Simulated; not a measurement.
# Deformation potentials of TiO2 (Rutile) by GW, part 2 of 4

Aim: how the gap of TiO2 (Rutile) follows strain, by a semilocal functional, a hybrid and G0W0.

A semilocal functional, HSE06 and G0W0, plane waves, PAW. Known limits of the many-body steps: not at the basis limit.

So far. Step 4 (Unstrained: G0W0): The gap on the mesh goes from 1.87 eV to 3.22 eV, a correction of +1.35 eV, though a band edge has moved to another state. Step 5 (Unstrained: HSE06): The gap stands +1.50 eV against PBE.

### 6. Hydrostatic +4.0 %: relaxing the ions

This step: DFT, PBE, plane waves, PAW; PAW set soft_1.

The cell differs from the one that the last finished run ended in (a 4.592 → 4.776 Å, b 4.592 → 4.776 Å, c 2.957 → 3.076 Å).

input.yaml reads:

```yaml
crystal:
  lattice:
    - [4.775888, 0.0, 0.0]
    - [0.0, 4.775888, 0.0]
    - [0.0, 0.0, 3.075696]
  atoms:
    - { symbol: Ti, position: [0.0, 0.0, 0.0] }
    - { symbol: Ti, position: [0.5, 0.5, 0.5] }
    - { symbol: O, position: [0.3042125292, 0.3042125292, 0.0] }
    - { symbol: O, position: [0.1957874708, 0.8042125292, 0.5] }
    - { symbol: O, position: [0.6957874708, 0.6957874708, 0.0] }
    - { symbol: O, position: [0.8042125292, 0.1957874708, 0.5] }
kpoints:
  mp_grid: { grid: [4, 4, 6] }
hamiltonian:
  xc: pbe
  pseudopotentials: { kind: paw, paw: { folder: soft_1 } }
scf:
  occupations: { method: fermi_dirac, width: 0.02 }
relax:
  f_tol: 0.01
```

On the command line:

```
dft run input.yaml --threads 3 --pin off --max-ram 92160MiB --backend cuda --events-out ev --progress --plain --runs-dir out --devices 1 --max-vram 13GiB
```

Numbers of over 12 decimals in the logs are rounded to 6 here.

Log:

```text
GPUs: using 1 of 1 available (devices: 1).
[...]
GPU FFT provider: cuFFT
GPU libraries: cuBLAS 13.8.2, cuFFT 12.4.0, cuSOLVER 12.3.4
Crystal: 6 atoms, lattice volume = 70.154 Å³
Basis set: ecut = 420 eV, 1387 PW (Γ), exchange–correlation on 64×64×48 points (8 copies of the dense FFT grid, shifted against one another)
Bands: 30, of which v1, the nominal top of the filled ones, is band 24 counted from 1 (23 counted from 0)
[...]
--- Relaxed structure (4 steps of the walk, 4 accepted, 0 SCFs on fresh bases) ---
  F+E_penalty+E_count = -7276.96026234 eV   max|allowed force component| = 4.121e-4 eV/Å
  atoms:
    - { symbol: Ti, position: [1.2107510868323022e-19, -4.767332404402195e-19, 0.0] }
    - { symbol: Ti, position: [0.5, 0.5, 0.500000] }
    - { symbol: O, position: [0.309560, 0.309560, 0.0] }
    - { symbol: O, position: [0.190440, 0.809560, 0.500000] }
    - { symbol: O, position: [0.690440, 0.690440, 0.0] }
    - { symbol: O, position: [0.809560, 0.190440, 0.500000] }
[key lines of the parts left out:]
SCF converged after 5 iterations
Free energy (F): -7276.960262 eV
Fermi energy:    8.225235 eV
```

Elapsed: 9.3 s, on 1 × NVIDIA H100 80GB HBM3 (shared by 6 runs) with 3 threads of AMD EPYC 7R13 (Zen 3), shared host; peak memory 0.95 GiB; 6.9 s of CPU time.

Relaxation path:

| step | energy less that of the first step (eV) | largest force component (eV/Å) |
| --- | --- | --- |
| 1 | 0.0000 | 0.3305 |
| 2 | -0.0205 | 0.2165 |
| 3 | -0.0346 | 0.0213 |
| 4 | -0.0347 | 0.0004 |

The run keeps the 16 symmetry operations that it works with, so distortions that break them were not tested.

The atoms that moved most (Å):

| atom | dx | dy | dz | length |
| --- | --- | --- | --- | --- |
| O5 | -0.026 | -0.026 | 0.000 | 0.036 |
| O4 | -0.026 | 0.026 | 0.000 | 0.036 |
| O6 | 0.026 | -0.026 | 0.000 | 0.036 |
| O3 | 0.026 | 0.026 | 0.000 | 0.036 |

Final coordinates:

```cif
data_structure
_symmetry_space_group_name_H-M 'P 1'
_symmetry_Int_Tables_number 1
_cell_length_a 4.7759
_cell_length_b 4.7759
_cell_length_c 3.0757
_cell_angle_alpha 90.000
_cell_angle_beta 90.000
_cell_angle_gamma 90.000
_cell_volume 70.15
loop_
_atom_site_label
_atom_site_type_symbol
_atom_site_fract_x
_atom_site_fract_y
_atom_site_fract_z
_atom_site_occupancy
Ti1 Ti 0.00000 0.00000 0.00000 1
Ti2 Ti 0.50000 0.50000 0.50000 1
O3 O 0.30956 0.30956 0.00000 1
O4 O 0.19044 0.80956 0.50000 1
O5 O 0.69044 0.69044 0.00000 1
O6 O 0.80956 0.19044 0.50000 1
```

### 7. Hydrostatic +4.0 %: PBE

input.yaml reads:

```yaml
crystal:
  lattice:
    - [4.775888, 0.0, 0.0]
    - [0.0, 4.775888, 0.0]
    - [0.0, 0.0, 3.075696]
  atoms:
    - { symbol: Ti, position: [0.0, 0.0, 0.0] }
    - { symbol: Ti, position: [0.5, 0.5, 0.5] }
    - { symbol: O, position: [0.3095595385, 0.3095595385, 0.0] }
    - { symbol: O, position: [0.1904404615, 0.8095595385, 0.5] }
    - { symbol: O, position: [0.6904404615, 0.6904404615, 0.0] }
    - { symbol: O, position: [0.8095595385, 0.1904404615, 0.5] }
kpoints:
  mp_grid: { grid: [6, 6, 8] }
  band_path:
    path:
      - [0.0, 0.0, 0.0]
      - [0.0, 0.5, 0.0]
      - [0.5, 0.5, 0.0]
      - [0.0, 0.0, 0.5]
      - [0.0, 0.5, 0.5]
      - [0.5, 0.5, 0.5]
    npoints: 1
hamiltonian:
  xc: pbe
  pseudopotentials: { kind: paw, paw: { folder: soft_1 } }
scf:
  occupations: { method: fermi_dirac, width: 0.02 }
  n_extra_bands: 6
output:
  eigenvalues: true
  forces: true
  stress: true
  write_density: true
  write_potential: true
  elf: true
  volumetric_format: npy
```

Log:

```text
[...]
GPUs: using 1 of 1 available (devices: 1).
[...]
GPU FFT provider: cuFFT
GPU libraries: cuBLAS 13.8.2, cuFFT 12.4.0, cuSOLVER 12.3.4
Crystal: 6 atoms, lattice volume = 70.154 Å³
Basis set: ecut = 420 eV, 1387 PW (Γ), exchange–correlation on 64×64×48 points (8 copies of the dense FFT grid, shifted against one another)
[...]
k-point 0: bands = [... 20 lower, 6.7027, 7.0357, 7.0357, 7.3563, 9.1320, 9.4754, 9.5965, 9.5987, ... 2 higher]
  k-point 1: bands = [... 20 lower, 6.1505, 6.7603, 6.7603, 7.3180, 9.4225, 9.4890, 9.5642, 9.7870, ... 2 higher]
  k-point 2: bands = [... 20 lower, 5.7464, 6.1170, 6.1170, 7.0665, 9.3538, 9.6899, 9.8821, 10.1827, ... 2 higher]
  k-point 49: bands = [... 20 lower, 6.3932, 6.3932, 6.7030, 6.7030, 9.6338, 9.6338, 10.1211, 10.1211, ... 2 higher]
[key lines of the parts left out:]
SCF converged after 8 iterations
Free energy (F): -7276.960933 eV
Fermi energy:    8.227646 eV
P = ⅓ Tr σ = -16.3440 GPa (-163.440 kbar)
```

Run time: 7 s. Hardware: 1 × NVIDIA H100 80GB HBM3 (shared by 6 runs) with 3 threads; peak memory 0.94 GiB.

Numbers from this step:

| Quantity | Value |
| --- | --- |
| pressure | -16.34 GPa |
| gap | 1.769 eV |
| valence top at | Γ |
| conduction bottom at | R |
| least direct gap | 1.776 eV |

The gap is indirect, with the least direct gap 0.006 eV higher. The pressure of -16 GPa says that this functional would shrink the cell; it is kept.

### 8. Hydrostatic +4.0 %: G0W0

This step: G0W0 on PBE, plane waves, PAW; PAW set soft_1.

input.yaml, the sections that differ from step 7:

```yaml
kpoints:
  mp_grid: { grid: [4, 4, 6] }
scf:
  occupations: { method: fixed }
gw:
  n_empty_bands: 234
  ecut_chi: 140
  qp_bands: [v2, c2]
  qp_kpoints: band_edges
  screening: { model: contour_deformation }
# crystal, hamiltonian: as in step 7
# output: removed
```

Log:

```text
GPUs: using 1 of 1 available (devices: 1).
[...]
GPU FFT provider: cuFFT
GPU libraries: cuBLAS 13.8.2, cuFFT 12.4.0, cuSOLVER 12.3.4
Crystal: 6 atoms, lattice volume = 70.154 Å³
Basis set: ecut = 420 eV, 1387 PW (Γ)
Bands: 30, of which v1, the nominal top of the filled ones, is band 24 counted from 1 (23 counted from 0)
Symmetry: 16 space group operations
[...]
k-points: 24 of 96
[...]
1    26      9.5795   -13.9310    -7.2836   -22.3636  0.6821    10.7733    10.7284  root
[...]
23    23      6.7033   -25.7750     4.6163   -20.9821  0.6894     6.5259     6.5267  root
    23    24      6.7033   -25.7750     4.6163   -20.9821  0.6894     6.5259     6.5267  root
    23    25      9.6334   -13.7497    -7.1070   -21.8939  0.6747    10.7082    10.6706  root
    23    26      9.6334   -13.7497    -7.1070   -21.8939  0.6747    10.7082    10.6706  root
[key lines of the parts left out:]
SCF converged after 9 iterations
Free energy (F): -7276.960282 eV
Fermi energy:    7.356578 eV
```

The job ended after 58 s (1 × NVIDIA H100 80GB HBM3 (shared by 6 runs) with 3 threads; peak memory 1.4 GiB; 99 s of CPU time).

This step gave:

- bands summed: 258
- RPA ε∞ on this mesh (eigenvalues): 7.185, 7.185, 9.392
- plane waves in the screening matrix: 265
- G0W0 gap on the mesh: 2.932 eV
- k of the valence top: 0, 0, 0
- k of the conduction bottom: 0, -0.5, -0.5
- starting gap on the mesh: 1.769 eV
- least direct G0W0 gap on the computed points: 3.033 eV

The gap on the mesh goes from 1.77 eV to 2.93 eV, a correction of +1.16 eV. Between the two edge states, bare exchange in place of the xc potential would open the gap by 12.78 eV, and correlation takes back 11.61 eV.

### 9. Hydrostatic +4.0 %: HSE06

This step: DFT, HSE06, plane waves, PAW; PAW set soft_1.

input.yaml: that of step 8 with these lines changed.

```diff
@@ -13,5 +13,14 @@
 kpoints:
-  mp_grid: { grid: [4, 4, 6] }
+  mp_grid: { grid: [4, 4, 4] }
+  band_path:
+    path:
+      - [0.0, 0.0, 0.0]
+      - [0.0, 0.5, 0.0]
+      - [0.5, 0.5, 0.0]
+      - [0.0, 0.0, 0.5]
+      - [0.0, 0.5, 0.5]
+      - [0.5, 0.5, 0.5]
+    npoints: 1
 hamiltonian:
-  xc: pbe
+  xc: hse06
   pseudopotentials: { kind: paw, paw: { folder: soft_1 } }
@@ -19,7 +28,4 @@
   occupations: { method: fixed }
-gw:
-  n_empty_bands: 234
-  ecut_chi: 140
-  qp_bands: [v2, c2]
-  qp_kpoints: band_edges
-  screening: { model: contour_deformation }
+  n_extra_bands: 6
+output:
+  eigenvalues: true
```

Log:

```text
[...]
GPUs: using 1 of 1 available (devices: 1).
[...]
GPU FFT provider: cuFFT
GPU libraries: cuBLAS 13.8.2, cuFFT 12.4.0, cuSOLVER 12.3.4
Crystal: 6 atoms, lattice volume = 70.154 Å³
Basis set: ecut = 420 eV, 1387 PW (Γ)
Bands: 30, of which v1, the nominal top of the filled ones, is band 24 counted from 1 (23 counted from 0)
Symmetry: 16 space group operations
[...]
k-points: 18 of 64
[...]
Fermi energy:    6.432276 eV
[...]
--- Band table (eV; the first three rows and the last of 18) ---
  k-point 0: bands = [... 20 lower, 5.7106, 6.1298, 6.1298, 6.4323, 9.6320, 10.0098, 10.1501, 10.1501, ... 2 higher]
  k-point 1: bands = [... 20 lower, 4.6249, 5.1521, 5.1521, 6.1140, 9.8891, 10.2425, 10.4886, 10.7377, ... 2 higher]
  k-point 2: bands = [... 20 lower, 4.4906, 4.4906, 4.9630, 4.9630, 10.4627, 10.4627, 10.7651, 10.7651, ... 2 higher]
  k-point 17: bands = [... 20 lower, 5.4133, 5.4133, 5.6956, 5.6956, 10.1695, 10.1695, 10.8302, 10.8302, ... 2 higher]
[key lines of the parts left out:]
Free energy (F): -7275.124149 eV
```

The job ended after 24 s (1 × NVIDIA H100 80GB HBM3 (shared by 6 runs) with 3 threads; peak memory 1.3 GiB).

Numbers from this step:

```yaml
gap: 3.188 eV
valence_top_at: Γ
conduction_bottom_at: R
least_direct_gap: 3.200 eV
```

The gap stands +1.42 eV against PBE.

### 10. Hydrostatic +2.0 %: relaxing the ions

This step: DFT, PBE, plane waves, PAW; PAW set soft_1.

The cell differs from the one that the last finished run ended in (a 4.776 → 4.684 Å, b 4.776 → 4.684 Å, c 3.076 → 3.017 Å).

input.yaml reads:

```yaml
crystal:
  lattice:
    - [4.684044, 0.0, 0.0]
    - [0.0, 4.684044, 0.0]
    - [0.0, 0.0, 3.016548]
  atoms:
    - { symbol: Ti, position: [0.0, 0.0, 0.0] }
    - { symbol: Ti, position: [0.5, 0.5, 0.5] }
    - { symbol: O, position: [0.3042125292, 0.3042125292, 0.0] }
    - { symbol: O, position: [0.1957874708, 0.8042125292, 0.5] }
    - { symbol: O, position: [0.6957874708, 0.6957874708, 0.0] }
    - { symbol: O, position: [0.8042125292, 0.1957874708, 0.5] }
kpoints:
  mp_grid: { grid: [4, 4, 6] }
hamiltonian:
  xc: pbe
  pseudopotentials: { kind: paw, paw: { folder: soft_1 } }
scf:
  occupations: { method: fermi_dirac, width: 0.02 }
relax:
  f_tol: 0.01
```

Log:

```text
GPUs: using 1 of 1 available (devices: 1).
[...]
GPU FFT provider: cuFFT
GPU libraries: cuBLAS 13.8.2, cuFFT 12.4.0, cuSOLVER 12.3.4
Crystal: 6 atoms, lattice volume = 66.184 Å³
Basis set: ecut = 420 eV, 1267 PW (Γ), exchange–correlation on 64×64×48 points (8 copies of the dense FFT grid, shifted against one another)
Bands: 30, of which v1, the nominal top of the filled ones, is band 24 counted from 1 (23 counted from 0)
[...]
max |Σ_I F_I| component: 3.47e-18 eV/Å
--- Relaxed structure (4 steps of the walk, 4 accepted, 0 SCFs on fresh bases) ---
  F+E_penalty+E_count = -7277.25992490 eV   max|allowed force component| = 3.486e-3 eV/Å
  atoms:
    - { symbol: Ti, position: [0, 0, 0.0] }
    - { symbol: Ti, position: [0.5, 0.5, 0.5] }
    - { symbol: O, position: [0.306621, 0.306621, 0.0] }
    - { symbol: O, position: [0.193379, 0.806621, 0.5] }
    - { symbol: O, position: [0.693379, 0.693379, 0.0] }
    - { symbol: O, position: [0.806621, 0.193379, 0.5] }
[key lines of the parts left out:]
SCF converged after 4 iterations
Free energy (F): -7277.259925 eV
Fermi energy:    9.091336 eV
```

Run time: 12 s. Hardware: 1 × NVIDIA H100 80GB HBM3 (shared by 6 runs) with 3 threads; peak memory 0.95 GiB.

The steps of the relaxation:

| step | energy less that of the first step (eV) | largest force component (eV/Å) |
| --- | --- | --- |
| 1 | 0.0000 | 0.1801 |
| 2 | -0.0050 | 0.1113 |
| 3 | -0.0081 | 0.0034 |
| 4 | -0.0081 | 0.0035 |

Forces are held to the 16 operations that the run works with; a distortion that breaks them can't arise in this run.

The atoms that moved most (Å):

| atom | dx | dy | dz | length |
| --- | --- | --- | --- | --- |
| O3 | 0.011 | 0.011 | 0.000 | 0.016 |
| O4 | -0.011 | 0.011 | 0.000 | 0.016 |
| O6 | 0.011 | -0.011 | 0.000 | 0.016 |
| O5 | -0.011 | -0.011 | 0.000 | 0.016 |

### 11. Hydrostatic +2.0 %: PBE

input.yaml reads:

```yaml
crystal:
  lattice:
    - [4.684044, 0.0, 0.0]
    - [0.0, 4.684044, 0.0]
    - [0.0, 0.0, 3.016548]
  atoms:
    - { symbol: Ti, position: [0.0, 0.0, 0.0] }
    - { symbol: Ti, position: [0.5, 0.5, 0.5] }
    - { symbol: O, position: [0.3066210242, 0.3066210242, 0.0] }
    - { symbol: O, position: [0.1933789758, 0.8066210242, 0.5] }
    - { symbol: O, position: [0.6933789758, 0.6933789758, 0.0] }
    - { symbol: O, position: [0.8066210242, 0.1933789758, 0.5] }
kpoints:
  mp_grid: { grid: [6, 6, 8] }
  band_path:
    path:
      - [0.0, 0.0, 0.0]
      - [0.0, 0.5, 0.0]
      - [0.5, 0.5, 0.0]
      - [0.0, 0.0, 0.5]
      - [0.0, 0.5, 0.5]
      - [0.5, 0.5, 0.5]
    npoints: 1
hamiltonian:
  xc: pbe
  pseudopotentials: { kind: paw, paw: { folder: soft_1 } }
scf:
  occupations: { method: fermi_dirac, width: 0.02 }
  n_extra_bands: 6
output:
  eigenvalues: true
  forces: true
  stress: true
```

Log:

```text
[...]
GPUs: using 1 of 1 available (devices: 1).
[...]
GPU FFT provider: cuFFT
GPU libraries: cuBLAS 13.8.2, cuFFT 12.4.0, cuSOLVER 12.3.4
Crystal: 6 atoms, lattice volume = 66.184 Å³
Basis set: ecut = 420 eV, 1267 PW (Γ), exchange–correlation on 64×64×48 points (8 copies of the dense FFT grid, shifted against one another)
[...]
k-point 0: bands = [... 20 lower, 7.5144, 7.8030, 7.8030, 8.1939, 10.0089, 10.3185, 10.5013, 10.5545, ... 2 higher]
  k-point 1: bands = [... 20 lower, 6.9278, 7.5100, 7.5100, 8.1339, 10.3360, 10.4008, 10.4344, 10.7465, ... 2 higher]
  k-point 2: bands = [... 20 lower, 6.4946, 6.8228, 6.8228, 7.8118, 10.3003, 10.6187, 10.8597, 11.1578, ... 2 higher]
  k-point 49: bands = [... 20 lower, 7.0652, 7.0652, 7.5320, 7.5320, 10.6287, 10.6287, 11.1699, 11.1699, ... 2 higher]
[key lines of the parts left out:]
SCF converged after 8 iterations
Free energy (F): -7277.260691 eV
Fermi energy:    9.092010 eV
P = ⅓ Tr σ = -7.2740 GPa (-72.740 kbar)
```

Run time: 8.4 s. Hardware: 1 × NVIDIA H100 80GB HBM3 (shared by 6 runs) with 3 threads; peak memory 0.94 GiB; 10 s of CPU time.

Numbers from this step:

* pressure: -7.274 GPa
* gap: 1.815 eV
* valence top at: Γ
* conduction bottom at: Γ
* least direct gap: 1.815 eV

The gap is direct, at Γ. The pressure of -7 GPa says that this functional would shrink the cell; it is kept.

### 12. Hydrostatic +2.0 %: G0W0

This step: G0W0 on PBE, plane waves, PAW; PAW set soft_1.

input.yaml, the sections that differ from step 11:

```yaml
kpoints:
  mp_grid: { grid: [4, 4, 6] }
scf:
  occupations: { method: fixed }
gw:
  n_empty_bands: 234
  ecut_chi: 140
  qp_bands: [v2, c2]
  qp_kpoints: band_edges
  screening: { model: contour_deformation }
# crystal, hamiltonian: as in step 11
# output: removed
```

Log:

```text
GPUs: using 1 of 1 available (devices: 1).
[...]
GPU FFT provider: cuFFT
GPU libraries: cuBLAS 13.8.2, cuFFT 12.4.0, cuSOLVER 12.3.4
Crystal: 6 atoms, lattice volume = 66.184 Å³
Basis set: ecut = 420 eV, 1267 PW (Γ)
Bands: 30, of which v1, the nominal top of the filled ones, is band 24 counted from 1 (23 counted from 0)
Symmetry: 16 space group operations
[...]
k-points: 24 of 96
[...]
1    26     10.4962   -13.7009    -7.1094   -21.9830  0.7020    11.7083    11.6689  root
[...]
23    23      7.5323   -25.9995     4.6419   -21.1501  0.6996     7.3238     7.3248  root
    23    24      7.5323   -25.9995     4.6419   -21.1501  0.6996     7.3238     7.3248  root
    23    25     10.6283   -13.8191    -7.0501   -21.9405  0.6866    11.7359    11.6997  root
    23    26     10.6283   -13.8191    -7.0501   -21.9405  0.6866    11.7359    11.6997  root
[key lines of the parts left out:]
SCF converged after 9 iterations
Free energy (F): -7277.259928 eV
Fermi energy:    8.194201 eV
```

Elapsed: 57 s, on 1 × NVIDIA H100 80GB HBM3 (shared by 6 runs) with 3 threads; peak memory 1.4 GiB; 95 s of CPU time.

Numbers from this step:

```
bands summed                                 : 258
RPA ε∞ on this mesh (eigenvalues)            : 7.214, 7.214, 8.953
plane waves in the screening matrix          : 265
G0W0 gap on the mesh                         : 3.068 eV
k of the valence top                         : 0, 0, 0
k of the conduction bottom                   : 0, -0.5, -0.5
starting gap on the mesh                     : 1.814 eV
least direct G0W0 gap on the computed points : 3.139 eV
```

The gap on the mesh goes from 1.81 eV to 3.07 eV, a correction of +1.25 eV, though a band edge has moved to another state.

### 13. Hydrostatic +2.0 %: HSE06

This step: DFT, HSE06, plane waves, PAW; PAW set soft_1.

input.yaml: that of step 12 with these lines changed.

```diff
@@ -13,5 +13,14 @@
 kpoints:
-  mp_grid: { grid: [4, 4, 6] }
+  mp_grid: { grid: [4, 4, 4] }
+  band_path:
+    path:
+      - [0.0, 0.0, 0.0]
+      - [0.0, 0.5, 0.0]
+      - [0.5, 0.5, 0.0]
+      - [0.0, 0.0, 0.5]
+      - [0.0, 0.5, 0.5]
+      - [0.5, 0.5, 0.5]
+    npoints: 1
 hamiltonian:
-  xc: pbe
+  xc: hse06
   pseudopotentials: { kind: paw, paw: { folder: soft_1 } }
@@ -19,7 +28,8 @@
   occupations: { method: fixed }
-gw:
-  n_empty_bands: 234
-  ecut_chi: 140
-  qp_bands: [v2, c2]
-  qp_kpoints: band_edges
-  screening: { model: contour_deformation }
+  n_extra_bands: 6
+output:
+  eigenvalues: true
+  write_density: true
+  write_potential: true
+  elf: true
+  volumetric_format: npy
```

Log:

```text
[...]
GPUs: using 1 of 1 available (devices: 1).
[...]
GPU FFT provider: cuFFT
GPU libraries: cuBLAS 13.8.2, cuFFT 12.4.0, cuSOLVER 12.3.4
Crystal: 6 atoms, lattice volume = 66.184 Å³
Basis set: ecut = 420 eV, 1267 PW (Γ)
Bands: 30, of which v1, the nominal top of the filled ones, is band 24 counted from 1 (23 counted from 0)
Symmetry: 16 space group operations
[...]
k-points: 18 of 64
[...]
Fermi energy:    7.257901 eV
[...]
--- Band table (eV; the first three rows and the last of 18) ---
  k-point 0: bands = [... 20 lower, 6.5181, 6.8777, 6.8777, 7.2579, 10.5345, 10.8685, 11.0855, 11.1352, ... 2 higher]
  k-point 1: bands = [... 20 lower, 5.3546, 5.8392, 5.8392, 6.8443, 10.8616, 11.1997, 11.4963, 11.7400, ... 2 higher]
  k-point 2: bands = [... 20 lower, 5.0299, 5.0299, 5.7212, 5.7212, 11.5406, 11.5406, 11.8514, 11.8514, ... 2 higher]
  k-point 17: bands = [... 20 lower, 6.0627, 6.0627, 6.5163, 6.5163, 11.1957, 11.1957, 11.9096, 11.9096, ... 2 higher]
[key lines of the parts left out:]
Free energy (F): -7275.602958 eV
```

Run time: 25 s. Hardware: 1 × NVIDIA H100 80GB HBM3 (shared by 6 runs) with 3 threads; peak memory 1.3 GiB.

Numbers from this step:

| Quantity | Value |
| --- | --- |
| gap | 3.277 eV |
| valence top at | Γ |
| conduction bottom at | Γ |
| least direct gap | 3.277 eV |

The gap stands +1.46 eV against PBE.

[end of part 2 of 4]

[Paths, hosts, dates, memory and timing lines, banners, echoed tables and standing remarks are left out of the program output.]

[Logs are printed without paths, hosts, clocks, repeated set-up lines and the standing remarks that a program may print on its own settings, such as how far it seeks lower states.]

[Runs of the session that timed out or met a known fault of the program may be left out.]

[Cells called generated may have been cut or substituted from an entry of the Crystallography Open Database or the Materials Project.]

[Hosts, paths, dates, database ids (printed as entryN), source tags and the programs' standing remarks are cut or masked in the printed files.]
